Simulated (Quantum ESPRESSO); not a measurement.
# Si3Ge (Pm-3m): what goes wrong in a phonon run, part 2 of 2

Aim: a sound run on Si3Ge (Pm-3m), then inputs with one fault each.

Quantum ESPRESSO 7.5; DFT LDA, scalar-relativistic, plane waves, PseudoDojo norm-conserving pseudopotentials.

So far. Step 3 (Linear response at Γ): The acoustic modes at Γ come out as far as 1.2 cm⁻¹ from zero, where they should vanish, a small numerical error. The lowest optical mode is imaginary, 134i cm⁻¹, an instability at this level and on this k mesh.

The structure was built from a prototype and need not be the compound's stable phase.

## Step 5: Response at one wavevector: a cutoff far too low

The response is run on the faulty ground state of the step before.

ph.in reads:

```
phonons
&inputph
   prefix = 'x'
   outdir = './tmp'
   fildyn = 'b.dyn'
   tr2_ph = 1.0d-18
   alpha_mix(1) = 0.4
   nmix_ph = 8
   niter_ph = 50
/
0.500000000050 0.000000000000 0.500000000050
```

Launch:

```
$ OMP_NUM_THREADS=1 mpirun -n 4 ph.x -nk 4 -in ph.in > ph.out
```

The log of the run:

```text
[banners, grids, parts of the stress and lines that vanish by symmetry left out]
[banner, memory and clock lines left out]
Program PHONON v.7.5

     ./tmp/x.save/

     IMPORTANT: XC functional enforced from input :
     Exchange-correlation= PW
                           (   1   4   0   0   0   0   0)
     Any further DFT definition will be discarded
     Please, verify this is what you really want

     G-vector sticks info

     Check: negative core charge=   -0.001890
     Reading collected, re-writing distributed wavefunctions in ./tmp/

     Number and degeneracy of irreps per q-point
       N         xq(1)         xq(2)         xq(3)   N irreps
       1   0.500000000   0.000000000   0.500000000       9
        1   1   1   1   2   1   1   2   2

     Calculation of q =    0.5000000   0.0000000   0.5000000

     G-vector sticks info

     Title:
     phonons

     bravais-lattice index     =            1
     lattice parameter (alat)  =       7.4133  a.u.
     unit-cell volume          =     407.4058 (a.u.)^3
     number of atoms/cell      =            4
     number of atomic types    =            2
     number of electrons       =        26.00
     number of Kohn-Sham states=           17
     kinetic-energy cutoff     =      14.0000  Ry
     charge density cutoff     =      56.0000  Ry
     Exchange-correlation= PW
                           (   1   4   0   0   0   0   0)

     celldm(1)=   7.413257  celldm(2)=   0.000000  celldm(3)=   0.000000
     celldm(4)=   0.000000  celldm(5)=   0.000000  celldm(6)=   0.000000

     crystal axes: (cart. coord. in units of alat)
               a(1) = (   1.000000   0.000000   0.000000 )
               a(2) = (   0.000000   1.000000   0.000000 )
               a(3) = (   0.000000   0.000000   1.000000 )

     reciprocal axes: (cart. coord. in units 2 pi/alat)
               b(1) = (  1.000000  0.000000  0.000000 )
               b(2) = (  0.000000  1.000000  0.000000 )
               b(3) = (  0.000000  0.000000  1.000000 )

     PseudoPot. # 1 for Ge read from file:
     ./pseudo/Ge.upf
     Pseudo is Norm-conserving + core correction, Zval = 14.0
     Using radial grid of 1524 points,  6 beta functions with:
                l(1) =   0
                l(2) =   0
                l(3) =   1
                l(4) =   1
                l(5) =   2
                l(6) =   2

     PseudoPot. # 2 for Si read from file:
     ./pseudo/Si.upf
     Pseudo is Norm-conserving + core correction, Zval =  4.0
     Using radial grid of 1510 points,  6 beta functions with:
                l(1) =   0
                l(2) =   0
                l(3) =   1
                l(4) =   1
                l(5) =   2
                l(6) =   2

     atomic species   valence    mass     pseudopotential
     Ge               14.00    72.63000     Ge( 1.00)
     Si                4.00    28.08500     Si( 1.00)

     48 Sym. Ops., with inversion, found

   Cartesian axes

     site n.     atom                  positions (alat units)
         1        Ge     tau(   1) = (   0.0000000   0.0000000   0.0000000  )
         2        Si     tau(   2) = (   0.0000000   0.5000000   0.5000000  )
         3        Si     tau(   3) = (   0.5000000   0.0000000   0.5000000  )
         4        Si     tau(   4) = (   0.5000000   0.5000000   0.0000000  )

     number of k points=   150  Marzari-Vanderbilt smearing, width (Ry)=  0.0200

     Number of k-points >= 100: set verbosity='high' to print them.

     Dense  grid:     2897 G-vectors     FFT dimensions: (  18,  18,  18)

     Check: negative core charge=   -0.001890

     The potential is recalculated from file :
     .x.save/charge-density

     Starting wfcs are   21 atomic wfcs

     Band Structure Calculation
     Davidson diagonalization with overlap

     ethr =  3.85E-11,  avg # of iterations = 17.6

     End of band structure calculation

     Number of k-points >= 100: set verbosity='high' to print the bands.

     the Fermi energy is    11.1393 ev

     Writing config to output data dir .x.save/ :
     XML data file

     phonons

     bravais-lattice index     =            1
     lattice parameter (alat)  =       7.4133  a.u.
     unit-cell volume          =     407.4058 (a.u.)^3
     number of atoms/cell      =            4
     number of atomic types    =            2
     kinetic-energy cut-off    =      14.0000  Ry
     charge density cut-off    =      56.0000  Ry
     convergence threshold     =      1.0E-18
     beta                      =       0.4000
     number of iterations used =            8
     Exchange-correlation= PW
                           (   1   4   0   0   0   0   0)

     celldm(1)=    7.41326  celldm(2)=    0.00000  celldm(3)=    0.00000
     celldm(4)=    0.00000  celldm(5)=    0.00000  celldm(6)=    0.00000

     crystal axes: (cart. coord. in units of alat)
               a(1) = (  1.0000  0.0000  0.0000 )
               a(2) = (  0.0000  1.0000  0.0000 )
               a(3) = (  0.0000  0.0000  1.0000 )

     reciprocal axes: (cart. coord. in units 2 pi/alat)
               b(1) = (  1.0000  0.0000  0.0000 )
               b(2) = (  0.0000  1.0000  0.0000 )
               b(3) = (  0.0000  0.0000  1.0000 )

     Atoms inside the unit cell:

     Cartesian axes

     site n.  atom      mass           positions (alat units)
        1  Ge     72.6300   tau(    1) = (    0.00000    0.00000    0.00000  )
        2  Si     28.0850   tau(    2) = (    0.00000    0.50000    0.50000  )
        3  Si     28.0850   tau(    3) = (    0.50000    0.00000    0.50000  )
        4  Si     28.0850   tau(    4) = (    0.50000    0.50000    0.00000  )

     Computing dynamical matrix for
                    q = (   0.5000000   0.0000000   0.5000000 )

     17 Sym.Ops. (with q -> -q+G )

     G cutoff =   77.9554  (   2897 G-vectors)     FFT grid: ( 18, 18, 18)

     number of k points=   150  Marzari-Vanderbilt smearing, width (Ry)=  0.0200

     PseudoPot. # 1 for Ge read from file:
     ./pseudo/Ge.upf
     Pseudo is Norm-conserving + core correction, Zval = 14.0
     Using radial grid of 1524 points,  6 beta functions with:
                l(1) =   0
                l(2) =   0
[...]
l(6) =   2

     PseudoPot. # 2 for Si read from file:
     ./pseudo/Si.upf
     Pseudo is Norm-conserving + core correction, Zval =  4.0
     Using radial grid of 1510 points,  6 beta functions with:
                l(1) =   0
                l(2) =   0
                l(3) =   1
                l(4) =   1
                l(5) =   2
                l(6) =   2

     Mode symmetry, D_4h(4/mmm) point group:

     Atomic displacements:
     There are    9 irreducible representations

     Representation     1      1 modes -  To be done

     Representation     2      1 modes -  To be done

     Representation     3      1 modes -  To be done

     Representation     4      1 modes -  To be done

     Representation     5      2 modes -  To be done

     Representation     6      1 modes -  To be done

     Representation     7      1 modes -  To be done

     Representation     8      2 modes -  To be done

     Representation     9      2 modes -  To be done

     Message from routine init_vloc:
     Interpolation table for Vloc re-allocated

     Alpha used in Ewald sum =   0.5000

     Representation #   1 mode #   1

     Self-consistent Calculation

      iter #   1   av.it.:   7.1
      thresh= 1.000E-02 alpha_mix =  0.400 |ddv_scf|^2 =  2.108E-04

      iter #   2   av.it.:  10.1
      thresh= 1.452E-03 alpha_mix =  0.400 |ddv_scf|^2 =  3.401E-04

      iter #   3   av.it.:   9.3
      thresh= 1.844E-03 alpha_mix =  0.400 |ddv_scf|^2 =  3.125E-06

      iter #   4   av.it.:   9.3
      thresh= 1.768E-04 alpha_mix =  0.400 |ddv_scf|^2 =  1.795E-08

      iter #   5   av.it.:  10.3
      thresh= 1.340E-05 alpha_mix =  0.400 |ddv_scf|^2 =  8.292E-11

      iter #   6   av.it.:   9.8
      thresh= 9.106E-07 alpha_mix =  0.400 |ddv_scf|^2 =  3.166E-11

      iter #   7   av.it.:  10.2
      thresh= 5.626E-07 alpha_mix =  0.400 |ddv_scf|^2 =  1.042E-13

      iter #   8   av.it.:  10.0
      thresh= 3.228E-08 alpha_mix =  0.400 |ddv_scf|^2 =  1.520E-14

      iter #   9   av.it.:  10.2
      thresh= 1.233E-08 alpha_mix =  0.400 |ddv_scf|^2 =  1.517E-16

      iter #  10   av.it.:  10.8
      thresh= 1.232E-09 alpha_mix =  0.400 |ddv_scf|^2 =  1.996E-18

      iter #  11   av.it.:  10.3
      thresh= 1.413E-10 alpha_mix =  0.400 |ddv_scf|^2 =  2.293E-19

     End of self-consistent calculation

     Convergence has been achieved

     Representation #   2 mode #   2

     Self-consistent Calculation

      iter #   1   av.it.:   4.3
      thresh= 1.000E-02 alpha_mix =  0.400 |ddv_scf|^2 =  8.751E-08

      iter #   2   av.it.:   9.8
      thresh= 2.958E-05 alpha_mix =  0.400 |ddv_scf|^2 =  2.821E-08

      iter #   3   av.it.:  10.1
      thresh= 1.680E-05 alpha_mix =  0.400 |ddv_scf|^2 =  2.646E-10

[...]
End of self-consistent calculation

     Convergence has been achieved

     Representation #   3 mode #   3

     Self-consistent Calculation

[...]
End of self-consistent calculation

     Convergence has been achieved

     Representation #   4 mode #   4

     Self-consistent Calculation

[...]
End of self-consistent calculation

     Convergence has been achieved

     Representation #   5 modes #   5   6

     Self-consistent Calculation

[...]
End of self-consistent calculation

     Convergence has been achieved

     Representation #   6 mode #   7

     Self-consistent Calculation

[...]
End of self-consistent calculation

     Convergence has been achieved

     Representation #   7 mode #   8

     Self-consistent Calculation

[...]
End of self-consistent calculation

     Convergence has been achieved

     Representation #   8 modes #   9  10

     Self-consistent Calculation

[...]
End of self-consistent calculation

     Convergence has been achieved

     Representation #   9 modes #  11  12

     Self-consistent Calculation

[...]
iter #   6   av.it.:  11.3
      thresh= 7.464E-06 alpha_mix =  0.400 |ddv_scf|^2 =  2.542E-10

      iter #   7   av.it.:  11.3
      thresh= 1.594E-06 alpha_mix =  0.400 |ddv_scf|^2 =  1.937E-11

      iter #   8   av.it.:  12.0
      thresh= 4.401E-07 alpha_mix =  0.400 |ddv_scf|^2 =  3.174E-13

      iter #   9   av.it.:  12.3
      thresh= 5.634E-08 alpha_mix =  0.400 |ddv_scf|^2 =  1.847E-15

      iter #  10   av.it.:  11.7
      thresh= 4.298E-09 alpha_mix =  0.400 |ddv_scf|^2 =  3.768E-16

      iter #  11   av.it.:  12.2
      thresh= 1.941E-09 alpha_mix =  0.400 |ddv_scf|^2 =  3.010E-18

      iter #  12   av.it.:  12.3
      thresh= 1.735E-10 alpha_mix =  0.400 |ddv_scf|^2 =  2.986E-20

     End of self-consistent calculation

     Convergence has been achieved

     Number of q in the star =    3
     List of q in the star:
          1   0.500000000   0.000000000   0.500000000
          2   0.000000000   0.500000000   0.500000000
          3   0.500000000   0.500000000   0.000000000

     Diagonalizing the dynamical matrix

     q = (    0.500000000   0.000000000   0.500000000 )

 **************************************************************************
     freq (    1) =      -9.865106 [THz] =    -329.064520 [cm-1]
     freq (    2) =      -9.215175 [THz] =    -307.385152 [cm-1]
     freq (    3) =      -9.215175 [THz] =    -307.385152 [cm-1]
     freq (    4) =      -8.493739 [THz] =    -283.320637 [cm-1]
     freq (    5) =      -8.493739 [THz] =    -283.320637 [cm-1]
     freq (    6) =       1.817855 [THz] =      60.637101 [cm-1]
     freq (    7) =       4.189110 [THz] =     139.733680 [cm-1]
     freq (    8) =       4.205942 [THz] =     140.295131 [cm-1]
     freq (    9) =       5.676245 [THz] =     189.339145 [cm-1]
     freq (   10) =       5.676245 [THz] =     189.339145 [cm-1]
     freq (   11) =       6.892857 [THz] =     229.920958 [cm-1]
     freq (   12) =       7.583220 [THz] =     252.949006 [cm-1]
 **************************************************************************

     Mode symmetry, D_4h(4/mmm) point group:

     freq (   1-   1) =       -329.1  [cm-1]   --> B_1g X_2  M_2
     freq (   2-   3) =       -307.4  [cm-1]   --> E_u  X_5' M_5'
     freq (   4-   5) =       -283.3  [cm-1]   --> E_g  X_5  M_5
     freq (   6-   6) =         60.6  [cm-1]   --> A_1g X_1  M_1
     freq (   7-   7) =        139.7  [cm-1]   --> B_1u X_2' M_2'
     freq (   8-   8) =        140.3  [cm-1]   --> A_2g X_4  M_4
     freq (   9-  10) =        189.3  [cm-1]   --> E_u  X_5' M_5'
     freq (  11-  11) =        229.9  [cm-1]   --> B_2g X_3  M_3
     freq (  12-  12) =        252.9  [cm-1]   --> A_2u X_4' M_4'
```

Wall time 56 s (4 MPI ranks of Arm Neoverse V2, shared host).

The program raised no error, yet the settings are not those of a careful run.

The fault: a cutoff far too low.

The basis can't describe the potentials; the cutoff belongs at or above the value recommended for the files.

## Step 6: Response at one wavevector: mixing far too strong

It starts from a fresh copy of the ground state of step 2.

Changes to ph.in since step 5:

```diff
@@ -6,4 +6,4 @@
    tr2_ph = 1.0d-18
-   alpha_mix(1) = 0.4
-   nmix_ph = 8
+   alpha_mix(1) = 1.0
+   nmix_ph = 1
    niter_ph = 50
```

The log of the run:

```text
[banners, grids, parts of the stress and lines that vanish by symmetry left out]
[banner, memory and clock lines left out]
Program PHONON v.7.5

[...]
Exchange-correlation= PW
                           (   1   4   0   0   0   0   0)
[...]
kinetic-energy cutoff     =      70.0000  Ry
     charge density cutoff     =     280.0000  Ry
     Exchange-correlation= PW
                           (   1   4   0   0   0   0   0)
[...]
48 Sym. Ops., with inversion, found
[...]
number of k points=   150  Marzari-Vanderbilt smearing, width (Ry)=  0.0200
[...]
End of band structure calculation
[...]
the Fermi energy is    11.5534 ev
[...]
kinetic-energy cut-off    =      70.0000  Ry
     charge density cut-off    =     280.0000  Ry
     convergence threshold     =      1.0E-18
[...]
Exchange-correlation= PW
                           (   1   4   0   0   0   0   0)
[...]
q = (   0.5000000   0.0000000   0.5000000 )
     17 Sym.Ops. (with q -> -q+G )
     G cutoff =  389.7772  (  32231 G-vectors)     FFT grid: ( 40, 40, 40)
     number of k points=   150  Marzari-Vanderbilt smearing, width (Ry)=  0.0200
[...]
Mode symmetry, D_4h(4/mmm) point group:
[...]
Representation #   1 mode #   1
[...]
End of self-consistent calculation
     Convergence has been achieved
     Representation #   2 mode #   2
[...]
End of self-consistent calculation
     Convergence has been achieved
     Representation #   3 mode #   3
[...]
[... iterations left out ...]
      iter #   7   av.it.:  14.0
      thresh= 7.684E-10 alpha_mix =  1.000 |ddv_scf|^2 =  6.266E-18
```

It took 4 min on 4 MPI ranks.

The run was cut off at its time limit.

The fault: mixing far too strong.

Full mixing can make the response oscillate; 0.3 to 0.7 is the usual range.

## Step 7: What came out

```
A cutoff far too low (pw.x)  : ran to the end; the pressure is -720.5 GPa against -0.02200 GPa in the sound run
A cutoff far too low (ph.x)  : ran to the end
Mixing far too strong (ph.x) : cut off at the time limit
```

What this shows: It runs on without an error for a cutoff far too low; there the results, not the exit status, have to be read. With mixing far too strong the run met its time limit without a result.

[Host names and launcher messages were left out of these logs when they were recorded.]

[Logs are printed without paths, hosts, clocks, repeated set-up lines and the standing remarks that a program may print on its own settings, such as how far it seeks lower states.]

[Hosts, paths, dates, database ids (printed as entryN), source tags and the programs' standing remarks are cut or masked in the printed files.]
